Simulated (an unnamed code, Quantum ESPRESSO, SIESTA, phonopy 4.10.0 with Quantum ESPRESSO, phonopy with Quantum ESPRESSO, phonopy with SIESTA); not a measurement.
**NaMgBr3 (Pm-3m): converging finite-displacement phonons**

Aim: how the phonons of NaMgBr3 (Pm-3m) from displaced cells move with one setting, and at what cost.

Calculated with Quantum ESPRESSO 7.5; DFT LDA, plane waves, GBRV ultrasoft pseudopotentials (first level).

The structure was built from a prototype and need not be the compound's stable phase.

**1. The starting structure**

Symmetry: Pm-3m, No. 221, cubic system. The conventional cell has a = 5.253 Å, b = 5.253 Å, c = 5.253 Å, α = 90.00°, β = 90.00°, γ = 90.00°. Nearest to Na lie 12 Br at 3.71 Å. Mg has 6 Br at 2.63 Å nearest. Nearest to Br lie 2 Mg at 2.63 Å and 4 Na at 3.71 Å. Farther neighbours and most contacts between anions are not listed.

**2. A first look**

A cheap run with smearing and empty bands tells whether the crystal has a gap, which sets the smearing width and the k meshes later on.

This step: DFT LDA, scalar-relativistic, plane waves, PAW; PAW set soft_1 (unnamed code).

File input.yaml:

```yaml
crystal:
  lattice:
    - [5.2528, 0.0, 0.0]
    - [0.0, 5.2528, 0.0]
    - [0.0, 0.0, 5.2528]
  atoms:
    - { symbol: Na, position: [0.0, 0.0, 0.0] }
    - { symbol: Mg, position: [0.5, 0.5, 0.5] }
    - { symbol: Br, position: [0.5, 0.5, 0.0] }
    - { symbol: Br, position: [0.5, 0.0, 0.5] }
    - { symbol: Br, position: [0.0, 0.5, 0.5] }
kpoints:
  mp_grid: { grid: [4, 4, 4] }
hamiltonian:
  xc: lda
  pseudopotentials: { kind: paw, paw: { folder: soft_1 }, xc_functional: pbe }
scf:
  occupations: { method: gaussian, width: 0.1 }
output:
  forces: true
  stress: true
  eigenvalues: true
```

Started as:

```console
> dft run input.yaml --threads 4 --pin off --max-ram 9216MiB --backend cpu --events-out ev --progress --plain --runs-dir out
```

Numbers of over 12 decimals in the logs are rounded to 6 here.

The program printed:

```text
Engine: dft, aarch64-unknown-linux-gnu
Pseudopotentials: kind: paw
Pseudopotential: Na, paw, valence charge 9, recommended cutoff 420 eV (normal), soft_1/Na.paw
Pseudopotential: Mg, paw, valence charge 10, recommended cutoff 420 eV (normal), soft_1/Mg.paw
Pseudopotential: Br, paw, valence charge 7, recommended cutoff 420 eV (normal), soft_1/Br.paw
Functional definition: SPW92
  exchange = slater_x
  correlation = pw_c
Crystal: 5 atoms, lattice volume = 144.935 Å³
Basis set: ecut = 420 eV, 2897 PW (Γ)
Bands: 25, of which v1, the nominal top of the filled ones, is band 20 counted from 1 (19 counted from 0)
Symmetry: 48 space group operations
Space group: Pm-3m (ITA 221), of the structure as read, at distance tolerance 5.3e-5 Å
k-points: 10 of 64
Non-local potential: Na, projectors of the file, l = 0: 3, l = 1: 2, l = 2: 1
Non-local potential: Mg, projectors of the file, l = 0: 3, l = 1: 2, l = 2: 1
[...]
--- Forces (eV/Å), atoms counted from 1 ---
  atom   1  Na    -0.00000000     0.00000000     0.00000000
  atom   2  Mg     0.00000000    -0.00000000    -0.00000000
  atom   3  Br    -0.00000000    -0.00000000     0.00000000
  atom   4  Br    -0.00000000     0.00000000     0.00000000
  atom   5  Br     0.00000000     0.00000000     0.00000000
  max |Σ_I F_I| component: 5.13e-29 eV/Å
--- Stress (GPa, compression-positive) ---
       -1.596982       0.000000       0.000000
        0.000000      -1.596982       0.000000
        0.000000       0.000000      -1.596982
  P = ⅓ Tr σ = -1.5970 GPa (-15.970 kbar)
--- Band table (eV; the first three rows and the last of 10) ---
  k-point 0: bands = [... 16 lower, 1.1171, 1.4102, 1.4102, 1.4102, 4.5908, 4.8852, 8.7036, 8.7036, ... 1 higher]
  k-point 1: bands = [... 16 lower, 0.9044, 0.9887, 1.3260, 1.3260, 5.4680, 5.7234, 8.3986, 9.0023, ... 1 higher]
  k-point 2: bands = [... 16 lower, 0.5996, 0.8691, 1.3113, 1.3113, 6.8596, 6.9190, 7.2263, 9.3007, ... 1 higher]
  k-point 9: bands = [... 16 lower, 0.8160, 1.9756, 1.9756, 1.9756, 5.6007, 7.6480, 7.6480, 7.6480, ... 1 higher]
[key lines of the parts left out:]
SCF converged after 8 iterations
Free energy (F): -11456.554445 eV
Fermi energy:    3.285798 eV
```

Run time: 0.64 s. Hardware: 4 threads of Arm Neoverse V2, shared host; peak memory 0.36 GiB.

Numbers from this step:

```
pressure          : -1.597 GPa
gap on the k-mesh : 2.615 eV
volume per atom   : 28.99 Å³
```

A gap of 2.6 eV opens on this mesh, so the crystal is taken as an insulator; the start stands at -1.6 GPa.

**3. Relaxing the cell, Quantum ESPRESSO LDA**

A level has its own equilibrium cell, which is sought here; levels that aren't relaxed below take the first one's cell. Plane waves with GBRV ultrasoft potentials: the basis doesn't move with the atoms and converges with the cutoff.

This step: DFT LDA, plane waves, GBRV ultrasoft pseudopotentials (Quantum ESPRESSO 7.5).

File relax.py:

```python
import os
import numpy as np
from ase.io import read, write
from ase.calculators.espresso import Espresso, EspressoProfile
from ase.constraints import FixSymmetry
from ase.optimize import BFGS
from ase.filters import FrechetCellFilter

def calculator(label):
    return Espresso(profile=EspressoProfile(command='mpirun -n 4 pw.x -nk 4', pseudo_dir=os.path.abspath('pseudo')), directory=label,
                    pseudopotentials={'Na': 'Na.upf', 'Mg': 'Mg.upf', 'Br': 'Br.upf'}, kpts=(4, 4, 4),
                    input_data=dict(ecutwfc=61.0, ecutrho=366.0, occupations='smearing', smearing='gaussian', degauss=0.002, conv_thr=1e-10,
                                    mixing_beta=0.7, electron_maxstep=200, tprnfor=True, tstress=True))

atoms = read('POSCAR')
atoms.set_constraint(FixSymmetry(atoms, symprec=1e-3))
atoms.calc = calculator('relax')
opt = BFGS(FrechetCellFilter(atoms), trajectory='relax.traj')
if not opt.run(fmax=0.002, steps=80):
    raise RuntimeError('relaxation not converged')
print('cell', atoms.cell.cellpar().round(4), 'volume per atom', round(atoms.get_volume() / len(atoms), 4))
```

File POSCAR:

```
Na Mg Br
 1.0000000000000000
     5.2527999999999997    0.0000000000000000    0.0000000000000000
     0.0000000000000000    5.2527999999999997    0.0000000000000000
     0.0000000000000000    0.0000000000000000    5.2527999999999997
 Na  Mg  Br 
   1   1   3
Direct
  0.0000000000000000  0.0000000000000000  0.0000000000000000
  0.4999999999999999  0.4999999999999999  0.4999999999999999
  0.4999999999999999  0.4999999999999999  0.0000000000000000
  0.4999999999999999  0.0000000000000000  0.4999999999999999
  0.0000000000000000  0.4999999999999999  0.4999999999999999
```

Started as:

```console
> python relax.py
```

The program printed:

```text
[clock times left out]
Step          Energy          fmax
BFGS:    0    -4903.036181        0.291962
BFGS:    1    -4903.039697        0.280109
BFGS:    2    -4903.077703        0.023422
BFGS:    3    -4903.078029        0.002011
BFGS:    4    -4903.078017        0.000276
cell [ 5.1532  5.1532  5.1532 90.     90.     90.    ] volume per atom 27.3689
```

Step by step:

| step | energy less that of the first step (eV) | volume (Å³) |
| --- | --- | --- |
| 1 | 0.0000 | 144.93 |
| 2 | -0.0035 | 144.57 |
| 3 | -0.0415 | 136.27 |
| 4 | -0.0418 | 136.89 |
| 5 | -0.0418 | 136.84 |

| conventional cell, symmetrised | before | after | change |
| --- | --- | --- | --- |
| a (Å) | 5.253 | 5.153 | -1.9 % |
| b (Å) | 5.253 | 5.153 | -1.9 % |
| c (Å) | 5.253 | 5.153 | -1.9 % |
| volume (Å³/atom) | 28.99 | 27.37 | -5.6 % |

Final coordinates:

```
CELL_PARAMETERS angstrom
5.15319 0.00000 0.00000
0.00000 5.15319 0.00000
0.00000 0.00000 5.15319
ATOMIC_POSITIONS crystal
Na 0.00000 0.00000 0.00000
Mg 0.50000 0.50000 0.50000
Br 0.50000 0.50000 0.00000
Br 0.50000 0.00000 0.50000
Br 0.00000 0.50000 0.50000
```

Numbers from this step:

| Item | Value |
| --- | --- |
| volume per atom | 27.37 Å³ |

The cutoff is raised for this step, since the stress converges more slowly than the forces and a low one would shrink the cell.

**4. Displaced cells, Quantum ESPRESSO LDA (own cell)**

At the zone centre all cells move alike, so single atoms of the unit cell are moved, by 0.02 Å along the few directions that symmetry leaves unlike. A plane-wave run of another program serves as the yardstick of the series.

File forces.py:

```python
import os
import numpy as np
from ase.io import read, write
from ase.calculators.espresso import Espresso, EspressoProfile
from glob import glob

def calculator(label):
    return Espresso(profile=EspressoProfile(command='mpirun -n 4 pw.x -nk 4', pseudo_dir=os.path.abspath('pseudo')), directory=label,
                    pseudopotentials={'Na': 'Na.upf', 'Mg': 'Mg.upf', 'Br': 'Br.upf'}, kpts=(4, 4, 4),
                    input_data=dict(ecutwfc=45.0, ecutrho=270.0, occupations='smearing', smearing='gaussian', degauss=0.002, conv_thr=1e-10,
                                    mixing_beta=0.7, electron_maxstep=200, tprnfor=True, tstress=False))

forces = []
for name in sorted(glob('POSCAR-*')):
    atoms = read(name, format='vasp')
    atoms.calc = calculator(name.replace('POSCAR', 'disp'))
    forces.append(atoms.get_forces())
    print(name, 'energy', round(atoms.get_potential_energy(), 6), 'eV  largest force', round(float(abs(forces[-1]).max()), 5), 'eV/A', flush=True)
np.save('forces.npy', np.array(forces))
```

File POSCAR:

```
Na Mg Br
 1.0000000000000000
     5.1531870999999994    0.0000000000000000    0.0000000000000000
     0.0000000000000000    5.1531870999999994    0.0000000000000000
     0.0000000000000000    0.0000000000000000    5.1531870999999994
 Na  Mg  Br 
   1   1   3
Direct
  0.0000000000000000  0.0000000000000000  0.0000000000000000
  0.5000000000000000  0.5000000000000000  0.5000000000000000
  0.5000000000000000  0.5000000000000000  0.0000000000000000
  0.5000000000000000  0.0000000000000000  0.5000000000000000
  0.0000000000000000  0.5000000000000000  0.5000000000000000
```

File displace.py:

```python
import phonopy
from phonopy.interface.calculator import read_crystal_structure, write_supercells_with_displacements

cell, info = read_crystal_structure('POSCAR', interface_mode='vasp')
ph = phonopy.Phonopy(cell, supercell_matrix=[1, 1, 1], primitive_matrix='P')
ph.generate_displacements(distance=0.02)
write_supercells_with_displacements('vasp', ph.supercell, ph.supercells_with_displacements)
ph.save('phonopy_disp.yaml')
print(len(ph.supercells_with_displacements), 'displaced supercells of', len(ph.supercell), 'atoms')
```

Started as:

```console
> python displace.py
> python forces.py
```

The program printed:

```text
POSCAR-001 energy -4903.071675 eV  largest force 0.0095 eV/A
POSCAR-002 energy -4903.070855 eV  largest force 0.08962 eV/A
POSCAR-003 energy -4903.070863 eV  largest force 0.10218 eV/A
```

The largest force components lie between 0.0095 and 0.10 eV/Å. The forces are taken at 45 Ry, well under the cutoff of the relaxation, so they carry a larger basis error.

**5. Force constants by phonopy, Quantum ESPRESSO LDA (own cell)**

Forces over shifts give the constants, symmetry fills in the rest, and the drift of the forces is removed so that the acoustic modes vanish at Γ.

File phonons.py:

```python
import numpy as np
import phonopy

ph = phonopy.load('phonopy_disp.yaml', produce_fc=False, is_nac=False)
f = np.load('forces.npy')
ph.forces = f - f.mean(axis=1, keepdims=True)
ph.produce_force_constants()
ph.symmetrize_force_constants()
ph.run_qpoints([[0, 0, 0]])
print('THz', np.round(ph.qpoints.frequencies[0], 3))
ph.set_irreps([0, 0, 0], degeneracy_tolerance=0.05)
ph.show_irreps()
```

Started as:

```console
> python phonons.py
```

The program printed:

```text
THz [-2.443 -2.443 -2.443 -0.    -0.     0.     0.504  0.504  0.504  2.449
  2.449  2.449  7.522  7.522  7.522]

-------------------------------
  Irreducible representations
-------------------------------
q-point: [0. 0. 0.]
Point group: m-3m
Point group at q-point: m-3m

Original rotation matrices:

     1         2         3         4         5         6
 --------  --------  --------  --------  --------  --------
  1  0  0  -1  0  0   0 -1  0   0  1  0  -1  0  0   1  0  0
  0  1  0   0 -1  0   1  0  0  -1  0  0   0 -1  0   0  1  0
  0  0  1   0  0 -1   0  0  1   0  0 -1   0  0  1   0  0 -1

     7         8         9        10        11        12
 --------  --------  --------  --------  --------  --------
  0  1  0   0 -1  0   1  0  0  -1  0  0   0 -1  0   0  1  0
 -1  0  0   1  0  0   0 -1  0   0  1  0  -1  0  0   1  0  0
  0  0  1   0  0 -1   0  0 -1   0  0  1   0  0 -1   0  0  1

    13        14        15        16        17        18
 --------  --------  --------  --------  --------  --------
 -1  0  0   1  0  0   0  1  0   0 -1  0   0  0  1   0  0 -1
  0  1  0   0 -1  0   1  0  0  -1  0  0   1  0  0  -1  0  0
  0  0 -1   0  0  1   0  0 -1   0  0  1   0  1  0   0 -1  0

    19        20        21        22        23        24
 --------  --------  --------  --------  --------  --------
  0  0  1   0  0 -1   0  0  1   0  0 -1   0  0  1   0  0 -1
  0 -1  0   0  1  0  -1  0  0   1  0  0   0  1  0   0 -1  0
  1  0  0  -1  0  0   0 -1  0   0  1  0  -1  0  0   1  0  0

    25        26        27        28        29        30
 --------  --------  --------  --------  --------  --------
  0  0 -1   0  0  1   0  0 -1   0  0  1   0  0 -1   0  0  1
  1  0  0  -1  0  0   0 -1  0   0  1  0  -1  0  0   1  0  0
  0 -1  0   0  1  0  -1  0  0   1  0  0   0  1  0   0 -1  0

    31        32        33        34        35        36
 --------  --------  --------  --------  --------  --------
  0  0 -1   0  0  1   0  1  0   0 -1  0   1  0  0  -1  0  0
[...]
37        38        39        40        41        42
 --------  --------  --------  --------  --------  --------
[...]
43        44        45        46        47        48
 --------  --------  --------  --------  --------  --------
[...]
Transformation matrix:

 1.000  0.000  0.000
 0.000  1.000  0.000
 0.000  0.000  1.000

Rotation matrices after transformation matrix:

     E         i        C4        S4       C4^2       sgh
 --------  --------  --------  --------  --------  --------
[...]
C4        S4       C4^2       sgh       C2        sgd
 --------  --------  --------  --------  --------  --------
[...]
C4^2       sgh       C2        sgd       C3        S6
 --------  --------  --------  --------  --------  --------
[...]
C2        sgd       C3        S6        C4        S4
 --------  --------  --------  --------  --------  --------
[...]
C3        S6        C2        sgd       C3        S6
 --------  --------  --------  --------  --------  --------
[...]
C4        S4        C3        S6        C4        S4
 --------  --------  --------  --------  --------  --------
[...]
0  1  0   0 -1  0   0  0  1   0  0 -1   0  0  1   0  0 -1
  1  0  0  -1  0  0   1  0  0  -1  0  0   0 -1  0   0  1  0

    C3        S6        C2        sgd       C3        S6
 --------  --------  --------  --------  --------  --------
  0 -1  0   0  1  0  -1  0  0   1  0  0   0 -1  0   0  1  0
  0  0  1   0  0 -1   0  0  1   0  0 -1   0  0 -1   0  0  1
 -1  0  0   1  0  0   0  1  0   0 -1  0   1  0  0  -1  0  0

    C2        sgd       C3        S6        C4        S4
 --------  --------  --------  --------  --------  --------
 -1  0  0   1  0  0   0  1  0   0 -1  0   1  0  0  -1  0  0
  0  0 -1   0  0  1   0  0 -1   0  0  1   0  0 -1   0  0  1
  0 -1  0   0  1  0  -1  0  0   1  0  0   0  1  0   0 -1  0

Character table:

  1 (  -2.443): T1u
    ( 3,   0.0) ( 3, 180.0) ( 1,   0.0) ( 1, 180.0) ( 1, 180.0) ( 1,   0.0)
    ( 1,   0.0) ( 1, 180.0) ( 1, 180.0) ( 1,   0.0) ( 1, 180.0) ( 1,   0.0)
    ( 1, 180.0) ( 1,   0.0) ( 1, 180.0) ( 1,   0.0) ( 0,   0.0) ( 0,   0.0)
    ( 1, 180.0) ( 1,   0.0) ( 0,   0.0) ( 0,   0.0) ( 1,   0.0) ( 1, 180.0)
    ( 0,   0.0) ( 0,   0.0) ( 1, 180.0) ( 1,   0.0) ( 0,   0.0) ( 0,   0.0)
    ( 1,   0.0) ( 1, 180.0) ( 0,   0.0) ( 0,   0.0) ( 1,   0.0) ( 1, 180.0)
    ( 0,   0.0) ( 0,   0.0) ( 1, 180.0) ( 1,   0.0) ( 0,   0.0) ( 0,   0.0)
    ( 1, 180.0) ( 1,   0.0) ( 0,   0.0) ( 0,   0.0) ( 1,   0.0) ( 1, 180.0)

  4 (  -0.000): T1u
    ( 3,   0.0) ( 3, 180.0) ( 1,   0.0) ( 1, 180.0) ( 1, 180.0) ( 1,   0.0)
    ( 1,   0.0) ( 1, 180.0) ( 1, 180.0) ( 1,   0.0) ( 1, 180.0) ( 1,   0.0)
    ( 1, 180.0) ( 1,   0.0) ( 1, 180.0) ( 1,   0.0) ( 0,   0.0) ( 0,   0.0)
    ( 1, 180.0) ( 1,   0.0) ( 0,   0.0) ( 0,   0.0) ( 1,   0.0) ( 1, 180.0)
    ( 0,   0.0) ( 0,   0.0) ( 1, 180.0) ( 1,   0.0) ( 0,   0.0) ( 0,   0.0)
    ( 1,   0.0) ( 1, 180.0) ( 0,   0.0) ( 0,   0.0) ( 1,   0.0) ( 1, 180.0)
    ( 0,   0.0) ( 0,   0.0) ( 1, 180.0) ( 1,   0.0) ( 0,   0.0) ( 0,   0.0)
    ( 1, 180.0) ( 1,   0.0) ( 0,   0.0) ( 0,   0.0) ( 1,   0.0) ( 1, 180.0)

  7 (   0.504): T2u
[...]
10 (   2.449): T1u
[...]
13 (   7.522): T1u
    ( 3,   0.0) ( 3, 180.0) ( 1,   0.0) ( 1, 180.0) ( 1, 180.0) ( 1,   0.0)
    ( 1,   0.0) ( 1, 180.0) ( 1, 180.0) ( 1,   0.0) ( 1, 180.0) ( 1,   0.0)
    ( 1, 180.0) ( 1,   0.0) ( 1, 180.0) ( 1,   0.0) ( 0,   0.0) ( 0,   0.0)
    ( 1, 180.0) ( 1,   0.0) ( 0,   0.0) ( 0,   0.0) ( 1,   0.0) ( 1, 180.0)
    ( 0,   0.0) ( 0,   0.0) ( 1, 180.0) ( 1,   0.0) ( 0,   0.0) ( 0,   0.0)
    ( 1,   0.0) ( 1, 180.0) ( 0,   0.0) ( 0,   0.0) ( 1,   0.0) ( 1, 180.0)
    ( 0,   0.0) ( 0,   0.0) ( 1, 180.0) ( 1,   0.0) ( 0,   0.0) ( 0,   0.0)
    ( 1, 180.0) ( 1,   0.0) ( 0,   0.0) ( 0,   0.0) ( 1,   0.0) ( 1, 180.0)
```

Worked out from the results:

```yaml
highest_optical_zone_centre_mode_no_lo_to_term: 250.9 cm⁻¹
lowest_optical_zone_centre_mode: -81.5 cm⁻¹
```

No LO-TO term; unit eigenvectors of the mass-weighted matrix. The modes at Γ (shares of kinetic energy by element, %) (negative means imaginary):

| mode | frequency (cm⁻¹) | symmetry | Na % | Mg % | Br % |
| --- | --- | --- | --- | --- | --- |
| 1 | -81.5 | T1u | 88 | 0 | 12 |
| 2 | -81.5 | T1u | 88 | 0 | 12 |
| 3 | -81.5 | T1u | 88 | 0 | 12 |
| 4 | 0.0 | T1u | 8 | 8 | 84 |
| 5 | 0.0 | T1u | 8 | 8 | 84 |
| 6 | 0.0 | T1u | 8 | 8 | 84 |
| 7 | 16.8 | T2u | 0 | 0 | 100 |
| 8 | 16.8 | T2u | 0 | 0 | 100 |
| 9 | 16.8 | T2u | 0 | 0 | 100 |
| 10 | 81.7 | T1u | 4 | 28 | 69 |
| 11 | 81.7 | T1u | 4 | 28 | 69 |
| 12 | 81.7 | T1u | 4 | 28 | 69 |
| 13 | 250.9 | T1u | 0 | 64 | 36 |
| 14 | 250.9 | T1u | 0 | 64 | 36 |
| 15 | 250.9 | T1u | 0 | 64 | 36 |

Displacements in mode 3 (-81.5 cm⁻¹), the largest set to 1:
```
Na1 -0.18  1.00 -0.84
Mg2  0.00  0.02 -0.02
Br3  0.03 -0.14  0.02
Br4  0.03 -0.02  0.11
Br5  0.00 -0.14  0.11
```

Displacements in mode 9 (16.8 cm⁻¹), the largest set to 1:
```
Na1  0.00  0.00  0.00
Mg2  0.00  0.00  0.00
Br3  0.88  1.00  0.00
Br4 -0.88  0.00 -0.71
Br5  0.00 -1.00  0.71
```

The lowest optical mode at Γ is imaginary, 82i cm⁻¹.

**6. Forces on displaced atoms, basis TZP**

Each added shell lets the density follow the moving atom better, at a higher cost. Strictly confined atomic orbitals (TZP) keep the basis small; forces then carry an error of the basis and a ripple from the real-space grid.

This step: DFT LDA, numerical atomic orbitals (TZP), PseudoDojo norm-conserving pseudopotentials converted to PSML (SIESTA 5.4.2).

File forces.py:

```python
import os
import numpy as np
from ase.io import read, write
from ase.units import Rydberg
from ase.calculators.siesta import Siesta
from ase.calculators.siesta.parameters import Species
from glob import glob

def calculator(label):
    return Siesta(label='siesta', directory=label, command='mpirun -n 4 siesta < PREFIX.fdf > PREFIX.out', xc='PW92', basis_set='TZP',
                  energy_shift=0.005 * Rydberg, mesh_cutoff=800 * Rydberg, spin='non-polarized', pseudo_path=os.path.abspath('pseudo'), symlink_pseudos=True,
                  species=[Species(symbol=e, basis_set='TZP', pseudopotential=e + '.psml') for e in ['Na', 'Mg', 'Br']],
                  fdf_arguments={'kgrid.MonkhorstPack': ['4 0 0 0.0', '0 4 0 0.0', '0 0 4 0.0'], 'SCF.DM.Tolerance': 1e-6, 'MaxSCFIterations': 200, 'SCF.MustConverge': True,
                                 'ElectronicTemperature': '0.01 eV', 'SCF.Mixer.Weight': 0.2, 'SCF.Mixer.History': 8, 'Diag.ParallelOverK': True,
                                 'Grid.CellSampling': ['0.5 0.5 0.0', '0.5 0.0 0.5', '0.0 0.5 0.5']})

forces = []
for name in sorted(glob('POSCAR-*')):
    atoms = read(name, format='vasp')
    atoms.calc = calculator(name.replace('POSCAR', 'disp'))
    forces.append(atoms.get_forces())
    print(name, 'energy', round(atoms.get_potential_energy(), 6), 'eV  largest force', round(float(abs(forces[-1]).max()), 5), 'eV/A', flush=True)
np.save('forces.npy', np.array(forces))
```

POSCAR is that of step 4.

displace.py is that of step 4.

Started as:

```console
> python displace.py
> python forces.py
```

The program printed:

```text
POSCAR-001 energy -4147.449513 eV  largest force 0.00951 eV/A
POSCAR-002 energy -4147.448555 eV  largest force 0.11288 eV/A
POSCAR-003 energy -4147.448583 eV  largest force 0.11765 eV/A
```

The largest force components lie between 0.0095 and 0.12 eV/Å.

[end of part 1 of 3]

[Host names and launcher messages were left out of these logs when they were recorded.]

[Logs are printed without paths, hosts, clocks, repeated set-up lines and the standing remarks that a program may print on its own settings, such as how far it seeks lower states.]

[Hosts, paths, dates, database ids (printed as entryN), source tags and the programs' standing remarks are cut or masked in the printed files.]
